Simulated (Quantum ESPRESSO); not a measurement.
# Band extrema and thermoelectric coefficients of LuBi (invented, zincblende type)

Wanted: the gap, valleys, effective masses and constant-relaxation-time transport of LuBi (invented, zincblende type).

Main program and level: Quantum ESPRESSO 7.5; DFT PBEsol, scalar-relativistic, plane waves, PseudoDojo norm-conserving pseudopotentials.

### 1. Starting point

The structure is cubic, space group F-43m (No. 216). The conventional cell has a = 7.806 Å, b = 7.806 Å, c = 7.806 Å, α = 90.00°, β = 90.00°, γ = 90.00°. Nearest to Lu lie 4 Bi at 3.38 Å. Nearest to Bi lie 4 Lu at 3.38 Å. Farther neighbours are not listed.

### 2. A first look on a coarse mesh

A coarse mesh with broad smearing shows cheaply whether there is a gap and how far the cell is from rest. The later settings follow from it.

The input, probe.in:

```
 &control
    calculation='scf',
    prefix='x',
    outdir='./tmp',
    pseudo_dir='./pseudo',
    tprnfor=.true.,
    tstress=.true.,
    verbosity='high',
 /
 &system
    ibrav=0,
    nat=2,
    ntyp=2,
    ecutwfc=100.0,
    occupations='smearing',
    smearing='gaussian',
    degauss=0.01,
 /
 &electrons
    conv_thr=1.0d-07,
    mixing_beta=0.7,
    electron_maxstep=100,
 /
ATOMIC_SPECIES
 Lu    174.9668  Lu.upf
 Bi    208.9804  Bi.upf
CELL_PARAMETERS angstrom
     0.000000000    3.902890000    3.902890000
     3.902890000    0.000000000    3.902890000
     3.902890000    3.902890000    0.000000000
ATOMIC_POSITIONS crystal
 Lu     0.000000000   0.000000000   0.000000000
 Bi     0.250000000   0.250000000   0.250000000
K_POINTS automatic
 4 4 4 0 0 0
```

Started as:

```bash
$ OMP_NUM_THREADS=1 mpirun -n 4 pw.x -nk 4 -in probe.in > probe.out
```

The program printed:

```text
Program PWSCF v.7.5

     This program is part of the open-source Quantum ESPRESSO suite
     for quantum simulation of materials; please cite
         "P. Giannozzi et al., J. Phys.:Condens. Matter 21 395502 (2009);
         "P. Giannozzi et al., J. Phys.:Condens. Matter 29 465901 (2017);
         "P. Giannozzi et al., J. Chem. Phys. 152 154105 (2020);
     in publications or presentations arising from this work. More details at

     Message from routine setup:
     using ibrav=0 with symmetry is DISCOURAGED, use correct ibrav instead

     G-vector sticks info
     --------------------
     sticks:   dense  smooth     PW     G-vecs:    dense   smooth      PW
     Sum        3001    3001    823               108427   108427   15593

     Using Slab Decomposition

     bravais-lattice index     =            0
     lattice parameter (alat)  =      10.4304  a.u.
     unit-cell volume          =     802.3900 (a.u.)^3
     number of atoms/cell      =            2
     number of atomic types    =            2
     number of electrons       =        40.00
     number of Kohn-Sham states=           24
     kinetic-energy cutoff     =     100.0000  Ry
     charge density cutoff     =     400.0000  Ry
     scf convergence threshold =      1.0E-07
     mixing beta               =       0.7000
     number of iterations used =            8  plain     mixing
     Exchange-correlation= PBESOL
                           (   1   4  10   8   0   0   0)

     celldm(1)=  10.430381  celldm(2)=   0.000000  celldm(3)=   0.000000
     celldm(4)=   0.000000  celldm(5)=   0.000000  celldm(6)=   0.000000

     crystal axes: (cart. coord. in units of alat)
               a(1) = (   0.000000   0.707107   0.707107 )
               a(2) = (   0.707107   0.000000   0.707107 )
               a(3) = (   0.707107   0.707107   0.000000 )

     reciprocal axes: (cart. coord. in units 2 pi/alat)
               b(1) = ( -0.707107  0.707107  0.707107 )
               b(2) = (  0.707107 -0.707107  0.707107 )
               b(3) = (  0.707107  0.707107 -0.707107 )

     PseudoPot. # 1 for Lu read from file:
     ./pseudo/Lu.upf
     Pseudo is Norm-conserving + core correction, Zval = 25.0
     Using radial grid of 2008 points,  8 beta functions with:
                l(1) =   0
                l(2) =   0
                l(3) =   1
                l(4) =   1
                l(5) =   2
                l(6) =   2
                l(7) =   3
                l(8) =   3

     PseudoPot. # 2 for Bi read from file:
     ./pseudo/Bi.upf
     Pseudo is Norm-conserving + core correction, Zval = 15.0
     Using radial grid of 1472 points,  6 beta functions with:
                l(1) =   0
                l(2) =   0
                l(3) =   1
                l(4) =   1
                l(5) =   2
                l(6) =   2

     atomic species   valence    mass     pseudopotential
     Lu               25.00   174.96680     Lu( 1.00)
     Bi               15.00   208.98040     Bi( 1.00)

     24 Sym. Ops. (no inversion) found

                                    s                        frac. trans.

      isym =  1     identity

 cryst.   s( 1) = (     1          0          0      )
                  (     0          1          0      )
                  (     0          0          1      )

 cart.    s( 1) = (  1.0000000 -0.0000000  0.0000000 )
                  ( -0.0000000  1.0000000  0.0000000 )
                  ( -0.0000000  0.0000000  1.0000000 )

      isym =  2     180 deg rotation - cart. axis [0,0,1]

 cryst.   s( 2) = (     0          1         -1      )
                  (     1          0         -1      )
                  (     0          0         -1      )

 cart.    s( 2) = ( -1.0000000  0.0000000  0.0000000 )
                  (  0.0000000 -1.0000000  0.0000000 )
                  (  0.0000000 -0.0000000  1.0000000 )

      isym =  3     180 deg rotation - cart. axis [0,1,0]

 cryst.   s( 3) = (     0         -1          1      )
                  (     0         -1          0      )
                  (     1         -1          0      )

 cart.    s( 3) = ( -1.0000000 -0.0000000 -0.0000000 )
                  (  0.0000000  1.0000000 -0.0000000 )
                  (  0.0000000  0.0000000 -1.0000000 )

      isym =  4     180 deg rotation - cart. axis [1,0,0]

 cryst.   s( 4) = (    -1          0          0      )
                  (    -1          0          1      )
                  (    -1          1          0      )

 cart.    s( 4) = (  1.0000000  0.0000000 -0.0000000 )
                  ( -0.0000000 -1.0000000 -0.0000000 )
                  ( -0.0000000 -0.0000000 -1.0000000 )

      isym =  5     120 deg rotation - cart. axis [-1,-1,-1]

 cryst.   s( 5) = (     0          0          1      )
[...]
cart.    s( 5) = (  0.0000000  1.0000000 -0.0000000 )
[...]
isym =  6     120 deg rotation - cart. axis [-1,1,1]

 cryst.   s( 6) = (     1         -1          0      )
[...]
cart.    s( 6) = ( -0.0000000 -1.0000000 -0.0000000 )
[...]
isym =  7     120 deg rotation - cart. axis [1,1,-1]

 cryst.   s( 7) = (    -1          1          0      )
[...]
cart.    s( 7) = ( -0.0000000  1.0000000  0.0000000 )
[...]
isym =  8     120 deg rotation - cart. axis [1,-1,1]

 cryst.   s( 8) = (     0          0         -1      )
[...]
cart.    s( 8) = (  0.0000000 -1.0000000  0.0000000 )
[...]
isym =  9     120 deg rotation - cart. axis [1,1,1]

 cryst.   s( 9) = (     0          1          0      )
[...]
cart.    s( 9) = ( -0.0000000  0.0000000  1.0000000 )
[...]
isym = 10     120 deg rotation - cart. axis [-1,1,-1]

 cryst.   s(10) = (    -1          0          1      )
[...]
cart.    s(10) = (  0.0000000 -0.0000000  1.0000000 )
[...]
isym = 11     120 deg rotation - cart. axis [1,-1,-1]

 cryst.   s(11) = (     1          0         -1      )
[...]
cart.    s(11) = (  0.0000000  0.0000000 -1.0000000 )
[...]
isym = 12     120 deg rotation - cart. axis [-1,-1,1]

 cryst.   s(12) = (     0         -1          0      )
[...]
cart.    s(12) = ( -0.0000000 -0.0000000 -1.0000000 )
[...]
isym = 13     inv. 180 deg rotation - cart. axis [1,1,0]

 cryst.   s(13) = (     1          0         -1      )
[...]
ethr =  2.66E-08,  avg # of iterations =  4.2

     total energy              =    -656.72496193 Ry
     estimated scf accuracy    <       0.00000138 Ry

     iteration #  7     ecut=   100.00 Ry     beta= 0.70
     Davidson diagonalization with overlap

---- Real-time Memory Report at c_bands before calling an iterative solver
           178 MiB given to the printing process from OS
           133 MiB allocation reported by mallinfo(arena+hblkhd)
------------------
     ethr =  3.46E-09,  avg # of iterations =  4.6

     End of self-consistent calculation

          k = 0.0000 0.0000 0.0000 ( 13539 PWs)   bands (ev):

   -53.2946 -23.8294 -23.8294 -23.8294 -16.8425 -16.8425 -16.8425 -16.8355
   -16.8355  -5.0835  -1.8890  -1.8890  -1.8890  -1.8737  -1.8737  -1.8737
    -1.8509   3.8329   3.8329   3.8329   4.4274   6.4452   6.4452   8.6927

     occupation numbers
     1.0000   1.0000   1.0000   1.0000   1.0000   1.0000   1.0000   1.0000
     1.0000   1.0000   1.0000   1.0000   1.0000   1.0000   1.0000   1.0000
     1.0000   1.0000   1.0000   1.0000   0.0280   0.0000   0.0000   0.0000

          k = 0.1768 0.1768-0.1768 ( 13563 PWs)   bands (ev):

   -53.2946 -23.8300 -23.8295 -23.8295 -16.8435 -16.8426 -16.8426 -16.8354
   -16.8354  -4.9902  -1.8885  -1.8885  -1.8878  -1.8744  -1.8744  -1.8736
    -1.8534   2.7267   3.8837   3.8837   5.8715   6.3912   6.3912   7.0919

     occupation numbers
     1.0000   1.0000   1.0000   1.0000   1.0000   1.0000   1.0000   1.0000
     1.0000   1.0000   1.0000   1.0000   1.0000   1.0000   1.0000   1.0000
     1.0000   1.0000   0.9999   0.9999   0.0000   0.0000   0.0000   0.0000

          k =-0.3536-0.3536 0.3536 ( 13522 PWs)   bands (ev):

   -53.2946 -23.8305 -23.8295 -23.8295 -16.8445 -16.8427 -16.8427 -16.8353
   -16.8353  -4.8925  -1.8879  -1.8879  -1.8861  -1.8751  -1.8751  -1.8736
    -1.8572   2.2509   3.9203   3.9203   5.8798   6.5576   6.5576   6.9202

     occupation numbers
     1.0000   1.0000   1.0000   1.0000   1.0000   1.0000   1.0000   1.0000
[...]
k = 0.3536 0.0000 0.0000 ( 13591 PWs)   bands (ev):

[...]
occupation numbers
[...]
k =-0.1768-0.5303 0.5303 ( 13538 PWs)   bands (ev):

[...]
occupation numbers
[...]
k = 0.0000-0.3536 0.3536 ( 13521 PWs)   bands (ev):

[...]
occupation numbers
[...]
k =-0.7071 0.0000 0.0000 ( 13600 PWs)   bands (ev):

[...]
occupation numbers
[...]
1.0000   1.0000   1.0000   1.0000   1.0000   1.0000   1.0000   1.0000
     1.0000   1.0000   0.9996   0.9996   0.0000   0.0000   0.0000   0.0000

          k =-0.7071 0.3536 0.0000 ( 13508 PWs)   bands (ev):

   -53.2946 -23.8303 -23.8300 -23.8297 -16.8445 -16.8434 -16.8428 -16.8353
   -16.8351  -4.8287  -1.8876  -1.8875  -1.8845  -1.8752  -1.8752  -1.8747
    -1.8602   2.3997   3.3133   3.8404   5.6713   6.3602   6.4926   6.9701

     occupation numbers
     1.0000   1.0000   1.0000   1.0000   1.0000   1.0000   1.0000   1.0000
     1.0000   1.0000   1.0000   1.0000   1.0000   1.0000   1.0000   1.0000
     1.0000   1.0000   1.0000   1.0000   0.0000   0.0000   0.0000   0.0000

     the Fermi energy is     4.2435 ev

!    total energy              =    -656.72496220 Ry
     estimated scf accuracy    <       0.00000003 Ry
     smearing contrib. (-TS)   =      -0.00003620 Ry
     internal energy E=F+TS    =    -656.72492600 Ry

     The total energy is F=E-TS. E is the sum of the following terms:
     one-electron contribution =    -522.78164344 Ry
     hartree contribution      =     287.30548908 Ry
     xc contribution           =    -116.27623513 Ry
     ewald contribution        =    -304.97253650 Ry

     convergence has been achieved in   7 iterations

     Forces acting on atoms (cartesian axes, Ry/au):

     atom    1 type  1   force =     0.00000000    0.00000000    0.00000000
     atom    2 type  2   force =     0.00000000   -0.00000000    0.00000000
     The non-local contrib.  to forces
     atom    1 type  1   force =    -0.00000000   -0.00000000    0.00000000
     atom    2 type  2   force =    -0.00000000    0.00000000   -0.00000000
     The ionic contribution  to forces
     atom    1 type  1   force =     0.00000000    0.00000000    0.00000000
     atom    2 type  2   force =    -0.00000000   -0.00000000   -0.00000000
     The local contribution  to forces
     atom    1 type  1   force =     0.00000000    0.00000000    0.00000000
     atom    2 type  2   force =     0.00000000    0.00000000    0.00000000
     The core correction contribution to forces
     atom    1 type  1   force =     0.00000000    0.00000000    0.00000000
     atom    2 type  2   force =     0.00000000    0.00000000    0.00000000
     The Hubbard contrib.    to forces
     atom    1 type  1   force =     0.00000000    0.00000000    0.00000000
     atom    2 type  2   force =     0.00000000    0.00000000    0.00000000
     The SCF correction term to forces
     atom    1 type  1   force =     0.00000000   -0.00000000   -0.00000000
     atom    2 type  2   force =     0.00000000   -0.00000000    0.00000000

     Total force =     0.000000     Total SCF correction =     0.000000

     Computing stress (Cartesian axis) and pressure

          total   stress  (Ry/bohr**3)                   (kbar)     P=      -64.15
  -0.00043608  -0.00000000  -0.00000000          -64.15       -0.00       -0.00
  -0.00000000  -0.00043608  -0.00000000           -0.00      -64.15       -0.00
  -0.00000000  -0.00000000  -0.00043608           -0.00       -0.00      -64.15

     kinetic stress (kbar)  47119.36      0.00      0.00
                                0.00  47119.36      0.00
                                0.00      0.00  47119.36

     local   stress (kbar) -21651.25     -0.00     -0.00
                               -0.00 -21651.25     -0.00
                               -0.00     -0.00 -21651.25

     nonloc. stress (kbar) -19291.97     -0.00     -0.00
                               -0.00 -19291.97     -0.00
                               -0.00     -0.00 -19291.97

     hartree stress (kbar)  17557.59      0.00      0.00
                                0.00  17557.59      0.00
                                0.00      0.00  17557.59

     exc-cor stress (kbar)   5872.84     -0.00      0.00
                               -0.00   5872.84      0.00
                                0.00      0.00   5872.84

     corecor stress (kbar) -11033.48     -0.00      0.00
                               -0.00 -11033.48     -0.00
                                0.00     -0.00 -11033.48

     ewald   stress (kbar) -18637.24      0.00      0.00
                                0.00 -18637.24      0.00
                                0.00      0.00 -18637.24

     hubbard stress (kbar)      0.00      0.00      0.00
                                0.00      0.00      0.00
                                0.00      0.00      0.00

     DFT-D   stress (kbar)      0.00      0.00      0.00
[...]
XDM     stress (kbar)      0.00      0.00      0.00
[...]
dft-nl  stress (kbar)      0.00      0.00      0.00
                                0.00      0.00      0.00
                                0.00      0.00      0.00

     TS-vdW  stress (kbar)      0.00      0.00      0.00
                                0.00      0.00      0.00
                                0.00      0.00      0.00

     MDB     stress (kbar)      0.00      0.00      0.00
                                0.00      0.00      0.00
                                0.00      0.00      0.00

     3D-RISM stress (kbar)      0.00      0.00      0.00
                                0.00      0.00      0.00
                                0.00      0.00      0.00

     Writing all to output data dir ./tmp/x.save/ :
     XML data file, charge density, pseudopotentials, collected wavefunctions

   JOB DONE.
```

The job ended after 15 s (4 MPI ranks of Arm Neoverse V1, shared host; peak memory 0.18 GiB; 60 s of CPU time).

This step gave:

- free energy: -8935.1983 eV
- energy per atom: -4467.5990 eV
- volume per atom: 59.45 Å³
- pressure: -6.415 GPa
- gap on the ground-state mesh: 0.4821 eV

The cell starts stretched (-6.4 GPa), and the mesh shows a gap of 0.48 eV.

[end of part 1 of 5]

[Launcher and loader lines and one remark on files are left out of these logs.]

[Logs are printed without paths, hosts, clocks, repeated set-up lines and the standing remarks that a program may print on its own settings, such as how far it seeks lower states.]

[Hosts, paths, dates, database ids (printed as entryN), source tags and the programs' standing remarks are cut or masked in the printed files.]
